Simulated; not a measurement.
**What other settings do to the phonons of SnGe (model cell, started as rocksalt type)**

Which inputs matter for the phonons of SnGe (model cell, started as rocksalt type), and which break the run?

Main program and level: unnamed code; DFT PBEsol, scalar-relativistic, plane waves, PAW; PAW set soft_1.

The structure was built from a prototype and need not be the compound's stable phase.

### Step 1. Starting point

It takes space group Fm-3m (No. 225, cubic). The conventional cell has a = 5.704 Å, b = 5.704 Å, c = 5.704 Å, α = 90.00°, β = 90.00°, γ = 90.00°. Ge has 6 Sn at 2.85 Å nearest. Nearest to Sn lie 6 Ge at 2.85 Å. Farther neighbours are not listed.

### Step 2. Modes at Γ

The cell comes from relaxations at this level that are not shown. The zone centre comes first: it holds the modes that light can see, as far as symmetry allows. No field response is asked, since the mesh shows no gap.

Input file input.yaml:

```yaml
crystal:
  lattice:
    - [0.0, 2.8520754066, 2.8520754066]
    - [2.8520754066, 0.0, 2.8520754066]
    - [2.8520754066, 2.8520754066, 0.0]
  atoms:
    - { symbol: Ge, position: [0.0, 0.0, 0.0] }
    - { symbol: Sn, position: [0.5, 0.5, 0.5] }
kpoints:
  mp_grid: { grid: [12, 12, 12] }
hamiltonian:
  xc: pbesol
  pseudopotentials: { kind: paw, paw: { folder: soft_1 }, xc_functional: pbe }
scf:
  occupations: { method: methfessel_paxton, width: 0.2 }
output:
  eigenvalues: true
phonons:
  method: dfpt
```

Run with:

```console
$ dft run input.yaml --threads 4 --pin off --max-ram 10240MiB --backend cpu --events-out ev --progress --plain --runs-dir out
```

Numbers of over 12 decimals in the logs are rounded to 6 here.

Output:

```text
Engine: dft, aarch64-unknown-linux-gnu
Pseudopotentials: kind: paw
Pseudopotential: Ge, paw, valence charge 14, recommended cutoff 420 eV (normal), soft_1/Ge.paw
Pseudopotential: Sn, paw, valence charge 14, recommended cutoff 420 eV (normal), soft_1/Sn.paw
Functional definition: PBEsol
  exchange = pbesol_x
  correlation = pbesol_c
Crystal: 2 atoms, lattice volume = 46.399 Å³
Basis set: ecut = 420 eV, 893 PW (Γ), exchange–correlation on 54×54×54 points (8 copies of the dense FFT grid, shifted against one another)
Bands: 18, of which v1, the nominal top of the filled ones, is band 14 counted from 1 (13 counted from 0)
Symmetry: 48 space group operations
k-points: 163 of 1728 (irreducible under 8 space group operations, time reversal used)
Non-local potential: Ge, projectors of the file, l = 0: 2, l = 1: 2, l = 2: 3, l = 3: 1
Non-local potential: Sn, projectors of the file, l = 0: 2, l = 1: 2, l = 2: 2, l = 3: 1
PAW form: soft (Blöchl's): semilocal exchange-correlation on the pseudo side does not see the compensation charge
PAW frozen core: Ge, regenerated for the run's functional, and the local potential with it (the file was generated under x = pbe(κ = 0.804, μ = 0.219515), c = pbe(β = 0.066725))
PAW frozen core: Sn, regenerated for the run's functional, and the local potential with it (the file was generated under x = pbe(κ = 0.804, μ = 0.219515), c = pbe(β = 0.066725))
PAW one-centre angular grid: Ge, 590 points (default); XC on 64 Gauss nodes
PAW one-centre angular grid: Sn, 590 points (default); XC on 64 Gauss nodes
Initial density: superposition of atomic densities (chi_scale 0.1, normalization cell, long waves kept (reshape's long-wave potential 0.00 eV rms))
Initial wavefunctions: pseudopotential atomic-orbital guess
Functional: x = pbesol(κ = 0.804, μ = 0.123457), c = pbesol(β = 0.046)
SCF iter   1: F=—  HF=-10203.123753 eV  |F-HF|=—  |Δ(HF+E_count)|=         —  Δρ=1.70e-2  dr2=1.23e-1  ethr=3.10e-3  ⟨swp⟩=5.6  Hψ=14307  notcnv=0
preconditioner: auto → Kerker (q_TF=auto, 2.508 Å⁻¹)  [metal: Δε(μ)=0.085 eV  Ē_g=21.572 eV  σ=0.200 eV  W_gap=0.33  n_scr=14 (ndim 8)  ℏωp=28.8 eV  f_vac=0.000  D(μ)=1.37/eV (n_scr^D=14)]
SCF iter   2: F=—  HF=-10203.107252 eV  |F-HF|=—  |Δ(HF+E_count)|=   1.65e-2  S|Δr|=    0.00e0  Δρ=1.09e-2  dr2=4.79e-2  ethr=4.40e-4  ⟨swp⟩=1.1  Hψ=4262  notcnv=0
SCF iter   3: F=—  HF=-10203.103790 eV  |F-HF|=—  |Δ(HF+E_count)|=   3.46e-3  S|Δr|=    0.00e0  Δρ=2.04e-3  dr2=1.66e-3  ethr=1.71e-4  ⟨swp⟩=2.5  Hψ=4623  notcnv=0
SCF iter   4: F=—  HF=-10203.103241 eV  |F-HF|=—  |Δ(HF+E_count)|=   5.48e-4  S|Δr|=    0.00e0  Δρ=7.19e-4  dr2=2.10e-4  ethr=5.93e-6  ⟨swp⟩=2.0  Hψ=5027  notcnv=0
SCF iter   5: F=—  HF=-10203.103207 eV  |F-HF|=—  |Δ(HF+E_count)|=   3.47e-5  S|Δr|=    0.00e0  Δρ=2.90e-4  dr2=4.05e-5  ethr=7.51e-7  ⟨swp⟩=2.0  Hψ=5210  notcnv=0
SCF iter   6: F=—  HF=-10203.103227 eV  |F-HF|=—  |Δ(HF+E_count)|=   2.07e-5  S|Δr|=    0.00e0  Δρ=6.40e-5  dr2=2.71e-6  ethr=1.45e-7  ⟨swp⟩=2.0  Hψ=3591  notcnv=0
SCF iter   7: F=—  HF=-10203.103229 eV  |F-HF|=—  |Δ(HF+E_count)|=   1.94e-6  S|Δr|=    0.00e0  Δρ=1.03e-5  dr2=4.64e-8  ethr=9.66e-9  ⟨swp⟩=3.0  Hψ=5328  notcnv=0
SCF iter   8: F=—  HF=-10203.103229 eV  |F-HF|=—  |Δ(HF+E_count)|=   2.10e-8  S|Δr|=    0.00e0  Δρ=2.84e-6  dr2=4.03e-9  ethr=1.66e-10  ⟨swp⟩=2.0  Hψ=5085  notcnv=0
SCF iter   9: F=—  HF=-10203.103229 eV  |F-HF|=—  |Δ(HF+E_count)|=   1.03e-9  S|Δr|=    0.00e0  Δρ=5.61e-7  dr2=1.41e-10  ethr=1.44e-11  ⟨swp⟩=2.0  Hψ=4411  notcnv=0
SCF iter  10: F=—  HF=-10203.103229 eV  |F-HF|=—  |Δ(HF+E_count)|=  4.91e-11  S|Δr|=    0.00e0  Δρ=1.04e-7  dr2=4.49e-12  ethr=1.00e-12  ⟨swp⟩=4.6  Hψ=14303  notcnv=0
SCF iter  11: F=-10203.103229 eV  HF=-10203.103229 eV  |F-HF|=0.00e0  |Δ(HF+E_count)|=    0.00e0  S|Δr|=    0.00e0  Δρ=1.41e-8  dr2=5.63e-14  ethr=1.00e-12  ⟨swp⟩=5.8  Hψ=11434  notcnv=0
SCF 1 converged in 11 iterations: F = -10203.103229 eV  dr2 = 5.63e-14
  greatest PAW one-centre occupation: 0.998 electrons in one spin orbital (limit 2), on the Ge atom at site 0 (counted from 0), in its partial waves of l = 2
DFPT response loops at Γ: preconditioner auto → Kerker (q_TF=auto, 2.508 Å⁻¹) (partly filled bands, converged f_vac=0.000); β = 1.00, the filter's whole step (`scf.mixing.beta` (0.50) is not read by the response loops under this deck's `scf.mixing.preconditioner`; to damp them name `kerker` or `kerker_dos`, under which they read `scf.mixing.beta`, and type it under 1.00, their step now; both keys bind the ground state too); Broyden in place of MSR1
SCF converged after 11 iterations
Stability not checked: this state was not tested for a lower state beside it, because cold or Methfessel-Paxton smearing, or corrected tetrahedra, fill the levels in a way that the test cannot read (fill_not_monotonic; see scf.lower_state_search)
Free energy (F): -10203.103229 eV
Harris-Foulkes:  -10203.103229 eV  (|F-HF|=0.00e0)
Internal energy: -10203.101960 eV  (E = F + TS)
E sigma→0 (E₀):  -10203.102912 eV
Entropy (-TS):   -0.001270 eV (-0.635 meV/atom)
Fermi energy:    10.458772 eV
--- Per-component energies (eV) ---
  E_band       = -204.348666
  E_kinetic    = 260.719412
  E_local      = -3046.018244  (includes V_loc(G=0)·N_el)
  E_nonlocal   = 363.804198
  E_hartree    = 1486.650379
  E_xc         = -196.436319
  E_vxc        = -146.284021  (∫ρ·V_xc dr)
  E_paw        = -6265.317762  (= ΣΔE_a)
  E_vpaw       = -609.871081  (= ΣTr[D̂ρ^β])
  E_aug_tail   = 0.000308  (compensation charges beyond the density's cutoff)
  E_ewald      = -2807.706709
  E_core_change = 1.202777  (= ΣΔE_core)
  E_smearing   = -0.001270  (= −TS)
  E_closure    = 0.000000  (closes the sum)
  Σ components = -10203.103229   (vs F -10203.103229, Δ=0.00e0)
--- Band table (eV; the first three rows and the last of 163) ---
  k-point 0: bands = [... 10 lower, -1.5639, 9.9528, 10.6243, 10.6243, 10.6243, 16.6574, 16.6574, 16.6574]
  k-point 1: bands = [... 10 lower, -1.4697, 8.8264, 10.6277, 10.6277, 11.5020, 16.0968, 16.0968, 16.1704]
  k-point 2: bands = [... 10 lower, -1.1876, 7.3275, 10.6528, 10.6528, 12.2191, 15.0823, 15.0823, 15.4995]
  k-point 162: bands = [... 10 lower, 2.5536, 3.6511, 6.2371, 6.2371, 12.9033, 13.2862, 17.1104, 17.1104]
--- Phonons (Γ-DFPT): 2 representative perturbations + reference, on 163 of 1728 k-points (Σ response iterations 6) ---
  k mesh reduced under 8 symmetry operations, with k and −k counted as one. Each operation leaves every solved perturbation unchanged. A smaller set is not used because it would not reduce the number of displacements times k-points to solve
  ASR residual: 1.521e-5 → 0.000e0 eV/Å²; symmetrization residual: 7.933e-6 eV/Å²
  ASR residual per site (eV/Å²): 1.52e-5 4.58e-6
  Γ frequencies (cm⁻¹): 0.00 0.00 0.00 137.25 137.25 137.25
  non-analytic LO–TO correction: not included (Born effective charges unavailable; polar crystals: no LO–TO splitting at Γ)
```

The job ended after 9.2 s (4 threads of Arm Neoverse V2, shared host; peak memory 0.68 GiB).

This step gave:

- volume per atom: 23.20 Å³
- gap on the k-mesh: 0 eV
- sum-rule residual before enforcement: 1.52e-5 eV/Å²
- point group: m-3m
- highest optical mode at the zone centre (no LO-TO term): 137.2 cm⁻¹
- lowest optical zone-centre mode: 137.2 cm⁻¹

Patterns of degenerate modes are one choice out of their space. Modes at Γ, with each element's share of the kinetic energy:

```csv
mode,frequency (cm⁻¹),symmetry,Ge %,Sn %
1,0.0,acoustic,38,62
2,0.0,acoustic,38,62
3,0.0,acoustic,38,62
4,137.2,T1u,62,38
5,137.2,T1u,62,38
6,137.2,T1u,62,38
```

Displacements in mode 4 (137.2 cm⁻¹), the largest set to 1:
```
Ge1  0.00  0.00  1.00
Sn2  0.00  0.00 -0.61
```

Before it was imposed, the acoustic sum rule was missed by 1.5e-5 eV/Å². Small misses are needed for a sound result but don't prove that mesh and cutoff are converged. The lowest optical mode is real, 137 cm⁻¹.

### Step 3. Phonons on a q mesh

Stability and thermal properties need the whole zone. Linear response on a 4×4×4 q mesh gives force constants as far as a supercell of that size would.

Changes to input.yaml since step 2:

```diff
@@ -19 +19,8 @@
   method: dfpt
+  qmesh: [4, 4, 4]
+  temperatures: { t_max: 1000, t_step: 50 }
+  qpath:
+    path:
+      - [[0.0, 0.0, 0.0], [0.5, 0.0, 0.5], [0.625, 0.25, 0.625]]
+      - [[0.375, 0.375, 0.75], [0.0, 0.0, 0.0], [0.5, 0.5, 0.5], [0.5, 0.25, 0.75], [0.5, 0.0, 0.5]]
+    npoints: 10
```

Output:

```text
[...]
Crystal: 2 atoms, lattice volume = 46.399 Å³
Basis set: ecut = 420 eV, 893 PW (Γ), exchange–correlation on 54×54×54 points (8 copies of the dense FFT grid, shifted against one another)
Bands: 18, of which v1, the nominal top of the filled ones, is band 14 counted from 1 (13 counted from 0)
Symmetry: 48 space group operations
k-points: 72 of 1728
[...]
SCF iter   1: F=—  HF=-10203.123760 eV  |F-HF|=—  |Δ(HF+E_count)|=         —  Δρ=1.71e-2  dr2=1.23e-1  ethr=3.10e-3  ⟨swp⟩=5.6  Hψ=6301  notcnv=0
[...]
SCF iter  11: F=-10203.103229 eV  HF=-10203.103229 eV  |F-HF|=1.82e-12  |Δ(HF+E_count)|=  1.82e-12  S|Δr|=    0.00e0  Δρ=1.43e-8  dr2=5.70e-14  ethr=1.00e-12  ⟨swp⟩=5.7  Hψ=4985  notcnv=0
SCF 1 converged in 11 iterations: F = -10203.103229 eV  dr2 = 5.70e-14
[...]
iter 1 solved again at ethr=1.76e-7 eV; its pass at ethr=3.10e-3 eV (dr2=4.92e-5 eV) is discarded
SCF iter   1: F=—  HF=-10203.103227 eV  |F-HF|=—  |Δ(HF+E_count)|=         —  Δρ=1.35e-6  dr2=4.21e-10  ethr=1.76e-7  ⟨swp⟩=2.9  Hψ=9461  notcnv=0
eigensolver tolerance schedule: the retry pair's looser diagonalisation over-reported the residual by 116806.17 of it (diagonalisation noise at an unbounded share of the residual, at the tolerance the schedule requests for it); recorded, not acted on — ethr = c·dr2/N_el stays at c = 1.0e-1
[...]
SCF iter   2: F=—  HF=-10203.103229 eV  |F-HF|=—  |Δ(HF+E_count)|=   2.00e-6  S|Δr|=    0.00e0  Δρ=8.47e-7  dr2=1.80e-10  ethr=1.50e-12  ⟨swp⟩=3.9  Hψ=3557  notcnv=0
[...]
SCF iter   6: F=-10203.103229 eV  HF=-10203.103229 eV  |F-HF|=1.64e-11  |Δ(HF+E_count)|=    0.00e0  S|Δr|=    0.00e0  Δρ=1.75e-7  dr2=7.26e-12  ethr=1.00e-12  ⟨swp⟩=2.0  Hψ=2308  notcnv=0
SCF 2 converged in 6 iterations: F = -10203.103229 eV  dr2 = 7.26e-12
phonons: the bands overlap, so this run is a metal and interpolates without the dipole-dipole term. If the crystal is really an insulator or semiconductor, its LO-TO splitting is missing
NSCF: frozen V_eff on 72 k-points
[...]
DFPT response loops at q = (0, 0, 0) (fractional): preconditioner auto → Kerker (q_TF=auto, 2.508 Å⁻¹) (partly filled bands, converged f_vac=0.000); β = 1.00, the filter's whole step (`scf.mixing.beta` (0.50) is not read by the response loops under this deck's `scf.mixing.preconditioner`; to damp them name `kerker` or `kerker_dos`, under which they read `scf.mixing.beta`, and type it under 1.00, their step now; both keys bind the ground state too); Broyden in place of MSR1
[...]
SCF converged after 11 iterations
[...]
Free energy (F): -10203.103229 eV
[...]
Internal energy: -10203.101960 eV  (E = F + TS)
E sigma→0 (E₀):  -10203.102912 eV
Entropy (-TS):   -0.001270 eV (-0.635 meV/atom)
Fermi energy:    10.458772 eV
[...]
--- Band table (eV; the first three rows and the last of 72) ---
  k-point 0: bands = [... 10 lower, -1.5639, 9.9528, 10.6243, 10.6243, 10.6243, 16.6574, 16.6574, 16.6574]
  k-point 1: bands = [... 10 lower, -1.4697, 8.8264, 10.6277, 10.6277, 11.5020, 16.0968, 16.0968, 16.1704]
  k-point 2: bands = [... 10 lower, -1.1876, 7.3275, 10.6528, 10.6528, 12.2191, 15.0823, 15.0823, 15.4995]
  k-point 71: bands = [... 10 lower, 2.5536, 3.6511, 6.2371, 6.2371, 12.9033, 13.2862, 17.1104, 17.1104]
--- Phonons (Γ-DFPT): 2 representative perturbations + reference (Σ response iterations 6) ---
  ASR residual: 1.485e-5 → 0.000e0 eV/Å²; symmetrization residual: 9.773e-6 eV/Å²
  ASR residual per site (eV/Å²): 1.48e-5 5.27e-6
  Γ frequencies (cm⁻¹): 0.00 0.00 0.00 137.25 137.25 137.25
--- Phonons (arbitrary-q DFPT): 8 irreducible q on the 4×4×4 mesh ---
  q = [0.0000, 0.0000, 0.0000] (star 1, of the zone-centre solve; hermiticity 6.26e-6, symmetrization 4.65e-12): -0.00 0.00 0.00 137.25 137.25 137.25
  q = [0.0000, 0.0000, 0.2500] (star 8, 2 solved perturbations on 936 of 1728 k-point pairs; hermiticity 2.60e-6, symmetrization 4.21e-12): 57.21 57.21 77.83 102.55 102.55 108.73
[...]
q = [0.0000, 0.2500, 0.2500] (star 6, 4 solved perturbations in 1608 linear systems a pass and spin channel, the states on 510 of 1728 k-point pairs; hermiticity 2.58e-6, symmetrization 1.61e-12): 12.26 12.26 95.19 109.02 142.88 142.88
[...]
sum rule: each row above includes the acoustic sum rule's correction from the zone centre's row sums; it moved no ω² by more than (0.24 cm⁻¹)²
  mesh force constants: q→R imaginary residual 7.88e-18; ASR residual 1.485e-5 → 0.000e0 eV/Å²; symmetrization residual 2.665e-15 eV/Å²
  interpolated dispersion: 62 rows × 6 modes
  density of states and harmonic sums: on the 20×20×20 q-mesh, interpolated from the force constants of a 4×4×4 supercell (no non-analytic term)
  largest difference from the sums on the solved wave vectors: F 2.50e-2 eV, S 3.27e-5 and C_V 7.76e-6 eV/K
  zero-point energy: 0.035631 eV/cell   skipped modes (ω ≤ 0): 27, of them read as no rigid motion or as one in doubt: 24 (5.025e-2 modes/cell left out, lowest -18.60 cm⁻¹)   left out of the sums: 8.44e-3 of the cell's modes: C_V's classical limit lies that fraction below 3 k_B per atom; for a crystal, a wire or a layer, F and S can be off by more, and a phonons.interpolated_qmesh denser along its periods is the remedy for the sampling
```

Elapsed: 4.5 min, on 4 threads; peak memory 3.4 GiB; 18 min of CPU time.

This step gave:

```yaml
sum_rule_residual_before_enforcement: 1.48e-5 eV/Å²
lowest_frequency_on_the_path: -18.60 cm⁻¹
highest_frequency_on_the_path_or_at_a_solved_wavevector: 158.7 cm⁻¹
lowest_mode_on_the_q_mesh_acoustic_modes_at_gamma_apart: -11.47 cm⁻¹
```

Frequencies (cm⁻¹) solved at each irreducible wavevector; negative means imaginary. Frequencies by wavevector, by row:

```csv
q in reciprocal lattice units,star,mode 1,mode 2,mode 3,mode 4,mode 5,mode 6
0 0 0,1,0,0,0,137.2,137.2,137.2
0 0 0.25,8,57.2,57.2,77.8,102.5,102.5,108.7
0 0 -0.5,4,91.5,91.5,108.5,108.5,115.8,129.4
0 0.25 0.25,6,12.3,12.3,95.2,109,142.9,142.9
0 0.25 -0.5,24,56.1,68.4,74,126.3,133.5,148.8
0 0.25 -0.25,12,35.8,78.7,103.1,103.1,120.2,138.2
0 -0.5 -0.5,3,-11.5,-11.5,37.9,153.6,153.6,153.6
0.25 -0.5 -0.25,6,37.3,37.3,97.7,120.3,147.5,147.5
```

Symmetry leaves 8 wavevectors to solve. The lowest mode among them, the acoustic zeros apart, lies at q = (0, -0.5, -0.5) and is imaginary, 11.5i cm⁻¹, so the energy falls along it. Between them the interpolated path dips to 19i cm⁻¹.

### Step 4. Test: a key typed from memory

The change under test: a key typed from memory. Against the base run the input also has no q mesh and a cap on SCF iterations.

This step: DFT PBEsol, scalar-relativistic, plane waves, PAW.

input.yaml, the sections that differ from step 3:

```yaml
scf:
  occupations: { method: methfessel_paxton, width: 0.2 }
  max_iter: 90
phonons:
  method: dfpt
  dielectrics: [2, 2, 2]
# crystal, kpoints, hamiltonian, output: as in step 3
```

Output:

```text
Error: YAML parse error: error: line 21 column 3: unknown field `dielectrics`, expected one of method, supercell, amplitude, qpath, qmesh, interpolated_qmesh, qpoints, eigenvectors, temperatures, dr2_threshold, exx_dynamical_matrix_threshold, symmetry_images, mixed_precision, dielectric, raman, dynamical_quadrupoles, non_analytic_term, field_mesh, carrier_screening, isolated, response_accuracy, lo_to_directions, rigi [...]
  --> <input>:21:3
   |
19 | phonons:
20 |   method: dfpt
21 |   dielectrics: [2, 2, 2]
   |   ^ unknown field `dielectrics`, expected one of method, supercell, amplitude, qpath, qmesh, interpolated_qmesh, qpoints, eigenvectors, temperatures, dr2_threshold, exx_dynamical_matrix_threshold, symmetry_images, mixed_precision, dielectric, raman, dynamical_quadrupoles, non_analytic_term, field_mesh, carrier_screening, isolated, response_accuracy, lo_to_directions, rigid_motions, displaced_sites, displacement_patterns, masses, electron_phonon_deformation_potentials, third_order, lattice_thermal_conductivity, electrical_resistivity, superconductivity, electron_phonon_force_constants, electron_occupations, carrier_mobility, self_consistent, thermal_expansion, commensurate_couplings
```

It took 0.02 s on 4 threads; peak memory 0.023 GiB.

The program refused the input before any cycle.

The program's message: “Error: YAML parse error: error: line 21 column 3: unknown field `dielectrics`, expected one of method, supercell, amplitude, qpath, qmesh, interpolated_qmesh, qpoints, eigenvectors, temperatures, dr2_ …”

A key was misspelt on purpose.

(Part 1 of 2 ends here.)

[Logs are printed without paths, hosts, clocks, repeated set-up lines and the standing remarks that a program may print on its own settings, such as how far it seeks lower states.]

[Hosts, paths, dates, database ids (printed as entryN), source tags and the programs' standing remarks are cut or masked in the printed files.]
